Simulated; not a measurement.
# Scatterers in a linear Ag chain

Which defect blocks the current most, and in which spin?

Method: DFT PBE, plane waves, PAW; relaxation of a chain's period, in the first sound run; inputs show where later runs differ.

## (1) Starting point

The cell holds 1 atom: 1 Ag. Its edges and angles: a = 7.500 Å, b = 7.500 Å, c = 2.697 Å, α = 90.0°, β = 90.0°, γ = 90.0°. Vacuum lies along a and b. The structure's axis is c.

Coordinates:

```cif
data_structure
_symmetry_space_group_name_H-M 'P 1'
_symmetry_Int_Tables_number 1
_cell_length_a 7.5000
_cell_length_b 7.5000
_cell_length_c 2.6970
_cell_angle_alpha 90.000
_cell_angle_beta 90.000
_cell_angle_gamma 90.000
_cell_volume 151.71
loop_
_atom_site_label
_atom_site_type_symbol
_atom_site_fract_x
_atom_site_fract_y
_atom_site_fract_z
_atom_site_occupancy
Ag1 Ag 0.50000 0.50000 0.00000 1
```

## (2) Relaxing the period

Band widths follow the bond lengths, so the chain is relaxed first. The atoms and the third cell vector are free; the box across stays fixed as vacuum. Moments are seeded so that a magnetic state can form if it lies lower. A Fermi-Dirac smearing is set since the result may be a metal. The pressure printed is a third of the stress's trace over the whole box, vacuum included; only the stress along the axis is relaxed.

input.yaml reads:

```yaml
crystal:
  lattice:
    - [7.5, 0.0, 0.0]
    - [0.0, 7.5, 0.0]
    - [0.0, 0.0, 2.697]
  atoms:
    - { symbol: Ag, position: [0.5, 0.5, 0.0], spin: 0.5 }
magnetization:
  spin_polarized: true
kpoints:
  mp_grid: { grid: [1, 1, 30] }
scf:
  occupations: { method: fermi_dirac, width: 0.05 }
hamiltonian:
  xc: pbe
relax:
  cell: { fix: [a, b, alpha, beta, gamma] }
  max_steps: 60
```

Launch:

```console
$ dft run input.yaml --threads 4 --pin off --max-ram 8192MiB --backend cpu --events-out ev --progress --plain --runs-dir out
```

Numbers of over 12 decimals in the logs are rounded to 6 here.

The program printed:

```text
Engine: dft, aarch64-unknown-linux-gnu
Pseudopotentials: kind: paw
Pseudopotential: Ag, paw, valence charge 19, recommended cutoff 420 eV (normal), Ag.paw
Functional definition: PBE
  parameter kappa = 0.804
  parameter beta = 0.066725
  exchange = pbe_x(kappa = kappa, mu = beta*pi^2/3)
  correlation = pbe_c(beta = beta)
Crystal: 1 atoms, lattice volume = 151.706 Å³
Basis set: ecut = 420 eV, 3017 PW (Γ), exchange–correlation on 108×108×40 points (8 copies of the dense FFT grid, shifted against one another)
Bands: 14, of which v1, the nominal top of the filled ones, is band 10 counted from 1 (9 counted from 0)
Symmetry: 16 space group operations
Space group: P4/mmm (ITA 123), of the structure as read, at distance tolerance 5.3e-5 Å
Magnetic group: BNS 123.339 (UNI 999), of the structure as read, at distance tolerance 5.3e-5 Å
k-points: 16 of 30
Non-local potential: Ag, projectors of the file, l = 0: 3, l = 1: 2, l = 2: 2, l = 3: 1
PAW form: soft (Blöchl's): semilocal exchange-correlation on the pseudo side does not see the compensation charge
PAW one-centre angular grid: Ag, 590 points (default); XC on 64 Gauss nodes
Initial density: superposition of atomic densities (neutral atoms: chi_scale 0, normalization atom)
Starting moments: Σ|m| = 0.5 μB on 1 of 1 site
Initial wavefunctions: pseudopotential atomic-orbital guess
Functional: x = pbe(κ = 0.804, μ = 0.219515), c = pbe(β = 0.066725)
iter 1 solved again at ethr=3.23e-4 eV; its pass at ethr=3.10e-3 eV (dr2=6.13e-2 eV) is discarded
SCF iter   1: F=—  HF=-7589.186951 eV  |F-HF|=—  |Δ(HF+E_count)|=         —  Δρ=1.42e-2 (↑1.42e-2 ↓8.91e-3)  dr2=6.35e-2  dr2_m=1.79e-1  M=0.013 μB ∫|m|=0.036 μB  β_m=0.30  ethr=3.23e-4  ⟨swp⟩=1.0  Hψ=2863  notcnv=0
preconditioner: auto → Resta (q_TF=auto, 1.930 Å⁻¹)  ε∞=2.6  [insulator: Δε(μ)=0.210 eV  Ē_g=7.910 eV  σ=0.050 eV  W_gap=0.78  n_scr=20 (ndim 8)  ℏωp=10.0 eV  f_vac=0.721  D(μ)=0.29/eV (n_scr^D=0)  ε∞_Penn≈2.6  vacuum switching on, ρ_ref=4.5e-3 e/Å³]
spin=Collinear: Resta preconditioning applied to the charge; magnetization (m = ρ↑ − ρ↓) channel mixes plain (no charge-response kernel on spin).
SCF iter   2: F=—  HF=-7589.194724 eV  |F-HF|=—  |Δ(HF+E_count)|=   7.77e-3  Δρ=9.03e-3 (↑9.03e-3 ↓7.55e-3)  dr2=1.16e-2  dr2_m=9.29e-2  M=0.008 μB ∫|m|=0.027 μB  β_m=0.30  ethr=3.23e-4  ⟨swp⟩=2.4  Hψ=716  notcnv=0
SCF iter   3: F=—  HF=-7589.204278 eV  |F-HF|=—  |Δ(HF+E_count)|=   9.55e-3  Δρ=6.05e-3 (↑5.83e-3 ↓6.05e-3)  dr2=2.26e-3  dr2_m=4.81e-2  M=0.005 μB ∫|m|=0.020 μB  β_m=0.30  ethr=6.08e-5  ⟨swp⟩=2.0  Hψ=740  notcnv=0
SCF iter   4: F=—  HF=-7589.209902 eV  |F-HF|=—  |Δ(HF+E_count)|=   5.62e-3  Δρ=4.24e-3 (↑4.24e-3 ↓4.22e-3)  dr2=7.52e-5  dr2_m=2.49e-2  M=0.003 μB ∫|m|=0.016 μB  β_m=0.30  ethr=1.19e-5  ⟨swp⟩=2.4  Hψ=765  notcnv=0
SCF iter   5: F=—  HF=-7589.212539 eV  |F-HF|=—  |Δ(HF+E_count)|=   2.64e-3  Δρ=3.06e-3 (↑3.06e-3 ↓3.04e-3)  dr2=3.75e-5  dr2_m=1.29e-2  M=0.002 μB ∫|m|=0.012 μB  β_m=0.30  ethr=3.96e-7  ⟨swp⟩=2.0  Hψ=621  notcnv=0
SCF iter   6: F=—  HF=-7589.213885 eV  |F-HF|=—  |Δ(HF+E_count)|=   1.35e-3  Δρ=2.20e-3 (↑2.20e-3 ↓2.19e-3)  dr2=9.24e-7  dr2_m=6.69e-3  M=0.001 μB ∫|m|=0.009 μB  β_m=0.30  ethr=1.97e-7  ⟨swp⟩=2.0  Hψ=697  notcnv=0
SCF iter   7: F=—  HF=-7589.214578 eV  |F-HF|=—  |Δ(HF+E_count)|=   6.93e-4  Δρ=1.58e-3 (↑1.58e-3 ↓1.58e-3)  dr2=3.84e-7  dr2_m=3.48e-3  M=0.001 μB ∫|m|=0.007 μB  β_m=0.30  ethr=4.86e-9  ⟨swp⟩=3.3  Hψ=952  notcnv=0
Mixer restart at iter 7: flushing history
spin-set hold released at iteration 7 (site moments contracting): the magnetisation degrees of freedom join the quasi-Newton model from the next iteration; the mixer history was flushed
SCF iter   8: F=—  HF=-7589.214934 eV  |F-HF|=—  |Δ(HF+E_count)|=   3.56e-4  Δρ=1.14e-3 (↑1.14e-3 ↓1.14e-3)  dr2=2.18e-7  dr2_m=1.81e-3  M=0.001 μB ∫|m|=0.005 μB  β_m=0.65  ethr=2.02e-9  ⟨swp⟩=3.0  Hψ=910  notcnv=0
SCF iter   9: F=—  HF=-7589.215314 eV  |F-HF|=—  |Δ(HF+E_count)|=   3.80e-4  Δρ=1.54e-5 (↑1.40e-5 ↓1.54e-5)  dr2=1.04e-8  dr2_m=2.99e-7  M=-0.000 μB ∫|m|=0.000 μB  β_m=0.82  ethr=1.15e-9  ⟨swp⟩=3.4  Hψ=1026  notcnv=0
SCF iter  10: F=—  HF=-7589.215298 eV  |F-HF|=—  |Δ(HF+E_count)|=   1.65e-5  Δρ=5.91e-6 (↑5.91e-6 ↓4.25e-6)  dr2=6.08e-9  dr2_m=3.50e-8  M=-0.000 μB ∫|m|=0.000 μB  β_m=0.91  ethr=5.45e-11  ⟨swp⟩=4.1  Hψ=1334  notcnv=0
SCF iter  11: F=—  HF=-7589.215298 eV  |F-HF|=—  |Δ(HF+E_count)|=   7.95e-8  Δρ=2.42e-6 (↑1.78e-6 ↓2.42e-6)  dr2=2.15e-8  dr2_m=2.33e-10  M=-0.000 μB ∫|m|=0.000 μB  β_m=0.69  ethr=3.20e-11  ⟨swp⟩=3.5  Hψ=1257  notcnv=0
SCF iter  12: F=—  HF=-7589.215298 eV  |F-HF|=—  |Δ(HF+E_count)|=   6.35e-9  Δρ=2.18e-7 (↑2.18e-7 ↓1.83e-7)  dr2=3.18e-11  dr2_m=4.90e-11  M=-0.000 μB ∫|m|=0.000 μB  β_m=0.84  ethr=3.20e-11  ⟨swp⟩=3.1  Hψ=1187  notcnv=0
SCF iter  13: F=-7589.215298 eV  HF=-7589.215298 eV  |F-HF|=7.28e-12  |Δ(HF+E_count)|=  1.02e-10  Δρ=2.44e-8 (↑2.13e-8 ↓2.44e-8)  dr2=1.06e-12  dr2_m=3.31e-13  M=-0.000 μB ∫|m|=0.000 μB  ethr=1.00e-12  ⟨swp⟩=2.0  Hψ=881  notcnv=0
WARN: the starting moments were not kept: the SCF closed with an absolute magnetisation of 5.4e-7 μB, where they sum to 0.5 μB in size (1 site). That is at most 0.1 of that sum. Measured as dr2_m measures the in/out step, that magnetisation stands 6.5e-14 eV from none, at or under the dr2_threshold of 1.0e-7 eV: it is no larger than a step whose dr2_m would equal this threshold. The system may hold no moment; this SC [...]
SCF 1 converged in 13 iterations: F = -7589.215298 eV  dr2 = 1.06e-12
  greatest PAW one-centre occupation: 1.000 electrons in one spin orbital (limit 2), on the Ag atom at site 0 (counted from 0), in its partial waves of l = 0
relax step   1: F+E_penalty+E_count = -7589.21529763 eV  Δ(F+E_penalty+E_count) = +0.000e0 eV  max|allowed force component| = 0.000e0 eV/Å  Δτ_max = 0.0000 Å  P = -0.245 GPa  Ω = 151.706 Å³  fix = [a, b, alpha, beta, gamma]  reactions: a -0.140, b -0.140 GPa  (13 SCF iters, dr2 threshold 1.00e-7 eV, accepted)
Crystal: 1 atoms, lattice volume = 150.507 Å³
Basis set: ecut = 420 eV, 3009 PW (Γ), exchange–correlation on 108×108×40 points (8 copies of the dense FFT grid, shifted against one another)
Initial density: handed on by an earlier stage of this run
Starting moments: Σ|m| = 0.5 μB on 1 of 1 site; this step starts from the density that it was given
Initial wavefunctions: those handed on with the density
iter 1 solved again at ethr=1.43e-7 eV; its pass at ethr=3.10e-3 eV (dr2=2.73e-5 eV) is discarded
[...]
preconditioner: auto → Resta (q_TF=auto, 1.935 Å⁻¹)  ε∞=2.5  [insulator: Δε(μ)=0.333 eV  Ē_g=8.200 eV  σ=0.050 eV  W_gap=0.93  n_scr=20 (ndim 8)  ℏωp=10.1 eV  f_vac=0.729  D(μ)=0.18/eV (n_scr^D=0)  ε∞_Penn≈2.5  vacuum switching on, ρ_ref=4.9e-3 e/Å³]
spin=Collinear: Resta preconditioning applied to the charge; magnetization (m = ρ↑ − ρ↓) channel mixes plain (no charge-response kernel on spin).
SCF iter   2: F=—  HF=-7589.218878 eV  |F-HF|=—  |Δ(HF+E_count)|=   4.98e-6  Δρ=9.22e-5 (↑9.22e-5 ↓4.90e-5)  dr2=6.77e-6  dr2_m=5.31e-6  M=0.000 μB ∫|m|=0.000 μB  β_m=0.42  ethr=1.85e-7  ⟨swp⟩=2.3  Hψ=633  notcnv=0
SCF iter   3: F=—  HF=-7589.218880 eV  |F-HF|=—  |Δ(HF+E_count)|=   2.31e-6  Δρ=3.62e-5 (↑3.62e-5 ↓2.51e-5)  dr2=9.84e-7  dr2_m=9.63e-7  M=0.000 μB ∫|m|=0.000 μB  β_m=0.61  ethr=3.56e-8  ⟨swp⟩=2.3  Hψ=614  notcnv=0
iter 4 did not close the SCF: its close was put off for a magnetic moment that had not settled (scf_convergence_deferred on its scf_iter line)
SCF iter   4: F=-7589.218881 eV  HF=-7589.218881 eV  |F-HF|=5.33e-9  |Δ(HF+E_count)|=   8.19e-7  Δρ=2.50e-6 (↑2.50e-6 ↓2.11e-6)  dr2=3.38e-8  dr2_m=4.10e-9  M=0.000 μB ∫|m|=0.000 μB  β_m=0.81  ethr=5.26e-10  ⟨swp⟩=2.6  Hψ=1648  notcnv=0
iter 5 did not close the SCF: its close was put off for a magnetic moment that had not settled (scf_convergence_deferred on its scf_iter line)
SCF iter   5: F=-7589.218881 eV  HF=-7589.218881 eV  |F-HF|=1.82e-12  |Δ(HF+E_count)|=  3.71e-10  Δρ=4.23e-7 (↑3.34e-7 ↓4.23e-7)  dr2=7.32e-10  dr2_m=6.35e-11  M=0.000 μB ∫|m|=0.000 μB  β_m=0.90  ethr=1.78e-10  ⟨swp⟩=2.0  Hψ=1366  notcnv=0
SCF iter   6: F=-7589.218881 eV  HF=-7589.218881 eV  |F-HF|=1.73e-11  |Δ(HF+E_count)|=  1.66e-10  Δρ=7.21e-8 (↑7.21e-8 ↓5.29e-8)  dr2=1.70e-11  dr2_m=1.22e-12  M=0.000 μB ∫|m|=0.000 μB  ethr=3.86e-12  ⟨swp⟩=1.0  Hψ=1199  notcnv=0
the starting moments were not kept: the SCF closed with an absolute magnetisation of 3.3e-7 μB, where they sum to 0.5 μB in size (1 site). That is at most 0.1 of that sum. Measured as dr2_m measures the in/out step, that magnetisation stands 3.0e-14 eV from none, at or under the dr2_threshold of 1.0e-7 eV: it is no larger than a step whose dr2_m would equal this threshold.
SCF 3 converged in 6 iterations: F = -7589.218881 eV  dr2 = 1.70e-11
relax step   3: F+E_penalty+E_count = -7589.21888123 eV  Δ(F+E_penalty+E_count) = -9.219e-4 eV  max|allowed force component| = 0.000e0 eV/Å  Δτ_max = 0.0000 Å  P = -0.085 GPa  Ω = 149.237 Å³  energy of the carried Pulay correction = +1.530e-4 eV  fix = [a, b, alpha, beta, gamma]  reactions: a -0.141, b -0.141 GPa  (6 SCF iters, dr2 threshold 1.00e-7 eV, accepted)
Basis set: ecut = 420 eV, 3009 PW (Γ), exchange–correlation on 108×108×36 points (8 copies of the dense FFT grid, shifted against one another)
Initial wavefunctions: pseudopotential atomic-orbital guess (no wavefunctions were taken with the density)
iter 1 solved again at ethr=1.99e-7 eV; its pass at ethr=3.10e-3 eV (dr2=3.79e-5 eV) is discarded
SCF iter   1: F=—  HF=-7589.218719 eV  |F-HF|=—  |Δ(HF+E_count)|=         —  Δρ=1.15e-5 (↑1.14e-5 ↓1.15e-5)  dr2=1.30e-7  dr2_m=1.27e-12  M=-0.000 μB ∫|m|=0.000 μB  β_m=0.30  ethr=1.99e-7  ⟨swp⟩=3.0  Hψ=3502  notcnv=0
preconditioner: auto → Resta (q_TF=auto, 1.935 Å⁻¹)  ε∞=2.5  [insulator: Δε(μ)=0.335 eV  Ē_g=8.205 eV  σ=0.050 eV  W_gap=0.93  n_scr=20 (ndim 8)  ℏωp=10.1 eV  f_vac=0.728  D(μ)=0.18/eV (n_scr^D=0)  ε∞_Penn≈2.5  vacuum switching on, ρ_ref=4.9e-3 e/Å³]
spin=Collinear: Resta preconditioning applied to the charge; magnetization (m = ρ↑ − ρ↓) channel mixes plain (no charge-response kernel on spin).
SCF iter   2: F=—  HF=-7589.218717 eV  |F-HF|=—  |Δ(HF+E_count)|=   2.03e-6  Δρ=7.63e-6 (↑7.61e-6 ↓7.63e-6)  dr2=5.27e-8  dr2_m=6.61e-13  M=-0.000 μB ∫|m|=0.000 μB  β_m=0.50  ethr=6.87e-10  ⟨swp⟩=2.7  Hψ=732  notcnv=0
SCF iter   3: F=—  HF=-7589.218717 eV  |F-HF|=—  |Δ(HF+E_count)|=   7.10e-8  Δρ=2.12e-6 (↑2.12e-6 ↓2.12e-6)  dr2=3.68e-9  dr2_m=7.73e-14  M=0.000 μB ∫|m|=0.000 μB  β_m=0.54  ethr=2.77e-10  ⟨swp⟩=2.4  Hψ=700  notcnv=0
SCF iter   4: F=—  HF=-7589.218717 eV  |F-HF|=—  |Δ(HF+E_count)|=   8.23e-9  Δρ=2.60e-7 (↑2.60e-7 ↓2.60e-7)  dr2=9.29e-11  dr2_m=7.35e-15  M=0.000 μB ∫|m|=0.000 μB  β_m=0.77  ethr=1.94e-11  ⟨swp⟩=2.0  Hψ=743  notcnv=0
SCF iter   5: F=-7589.218717 eV  HF=-7589.218717 eV  |F-HF|=1.82e-12  |Δ(HF+E_count)|=  6.42e-10  Δρ=2.21e-8 (↑2.17e-8 ↓2.21e-8)  dr2=1.73e-12  dr2_m=5.34e-16  M=-0.000 μB ∫|m|=0.000 μB  ethr=1.00e-12  ⟨swp⟩=5.4  Hψ=1681  notcnv=0
the starting moments were not kept: the SCF closed with an absolute magnetisation of 3.8e-9 μB, where they sum to 0.5 μB in size (1 site). That is at most 0.1 of that sum. Measured as dr2_m measures the in/out step, that magnetisation stands 4.3e-18 eV from none, at or under the dr2_threshold of 1.0e-11 eV: it is no larger than a step whose dr2_m would equal this threshold.
SCF 4 converged in 5 iterations: F = -7589.218717 eV  dr2 = 1.73e-12
relax step   4: F+E_penalty+E_count = -7589.21871660 eV  Δ(F+E_penalty+E_count) = +1.646e-4 eV  max|allowed force component| = 0.000e0 eV/Å  Δτ_max = 0.0000 Å  P = -0.085 GPa  Ω = 149.237 Å³  fix = [a, b, alpha, beta, gamma]  reactions: a -0.141, b -0.141 GPa  stress off target by 2.69e-2 GPa on what of the cell is left free  SCF on the basis re-selected at this cell (its energy is not comparable with the rows above)  (5 SCF iters)
basis re-selected at this cell: Δ(F+E_penalty+E_count) = +1.646e-4 eV, ΔP = +0.001 GPa vs the last step (what re-selecting the basis moved, of the pressure what is left beyond the Pulay correction that the steps carried, after the strain that the cell walked since its last selection, with what the two solves' SCF thresholds leave and, on support functions, any second-order correction that the steps lacked; it is no measure of the basis error at this ecutwfc). The dense FFT grid was sized anew with the basis: this SCF ran on 54×54×18 points, the steps before it on 54×54×20, so part of this shift can come from that change (see relax.cell in the input reference). [rest of the remark cut]
SCF converged after 5 iterations
Magnetization: -0.0000 μB (9.5000 up, 9.5000 down)
Absolute magnetization: 0.0000 μB (∫|ρ↑−ρ↓|, with the PAW one-centre terms)
Spin contamination: 0.0000 ħ² per cell (⟨S²⟩ above its minimum at these occupations)
Per-site moments (μB) at R_I (Å): [(-1.0078842975998215e-10, 1.094405)]
Free energy (F): -7589.218717 eV
Harris-Foulkes:  -7589.218717 eV  (|F-HF|=1.82e-12)
Internal energy: -7589.216731 eV  (E = F + TS)
E sigma→0 (E₀):  -7589.217724 eV
Entropy (-TS):   -0.001985 eV (-1.985 meV/atom)
Fermi energy:    -2.609558 eV
--- Per-component energies (eV) ---
  E_band       = -582.609351
  E_kinetic    = 528.410347
  E_local      = -6161.629926  (includes V_loc(G=0)·N_el)
  E_nonlocal   = 81.859226
  E_hartree    = 2808.261534
  E_xc         = -182.766158
  E_vxc        = -231.804094  (∫ρ·V_xc dr)
  E_paw        = -3904.525845  (= ΣΔE_a)
  E_vpaw       = -415.968395  (= ΣTr[D̂ρ^β])
  E_aug_tail   = 0.000317  (compensation charges beyond the density's cutoff)
  E_ewald      = -758.826225
  E_smearing   = -0.001985  (= −TS)
  E_closure    = 0.000000  (closes the sum)
  Σ components = -7589.218717   (vs F -7589.218717, Δ=0.00e0)
--- Forces (eV/Å), atoms counted from 1 ---
  atom   1  Ag    -0.00000000    -0.00000000     0.00000000
  max |Σ_I F_I| component: 1.26e-28 eV/Å
--- Stress (GPa, compression-positive) ---
       -0.140509       0.000000      -0.000000
        0.000000      -0.140509       0.000000
       -0.000000       0.000000       0.026945
  P = ⅓ Tr σ = -0.0847 GPa (-0.847 kbar)
--- Relaxed structure (3 steps of the walk, 3 accepted, 1 SCFs on fresh bases) ---
  F+E_penalty+E_count = -7589.21871660 eV   max|allowed force component| = 0.000e0 eV/Å   (the final SCF, on the basis selected at the relaxed cell)
  cell:  # Å, volume = 149.2370 Å³
    - [7.5, 0, 0]
    - [0, 7.5, 0]
    - [0, 0, 2.653102]
  atoms:
    - { symbol: Ag, position: [0.5, 0.5, 0.0] }
```

It took 4.8 s on 4 threads of Arm Neoverse V1, shared host; peak memory 0.4 GiB.

Step by step:

```csv
step,energy less that of the first step (eV),largest force component (eV/Å),pressure (GPa),volume (Å³)
1,0.0000,0.0000,-0.24,151.71
2,-0.0027,0.0000,-0.17,150.51
3,-0.0036,0.0000,-0.09,149.24
4*,-0.0034,0.0000,-0.08,149.24
```

Relaxation steps marked * repeat the geometry before them on a plane-wave basis chosen anew for their cell, so energy and pressure can jump there.

```csv
cell as run,before,after,change
c (Å),2.697,2.653,-1.6 %
```

The relaxed structure:

```xyz
1
Lattice="7.5000 0.0000 0.0000 0.0000 7.5000 0.0000 0.0000 0.0000 2.6531" Properties=species:S:1:pos:R:3
Ag    3.7500    3.7500    0.0000
```

Numbers from this step:

| Item | Value |
| --- | --- |
| energy at zero smearing | -7589.2177 eV |
| cell length along the wire | 2.653 Å |

The cell's length comes to 2.653 Å with no moment.

(Part 1 of 5 ends here.)

[Logs are printed without paths, hosts, clocks, repeated set-up lines and the standing remarks that a program may print on its own settings, such as how far it seeks lower states.]

[Hosts, paths, dates, database ids (printed as entryN), source tags and the programs' standing remarks are cut or masked in the printed files.]
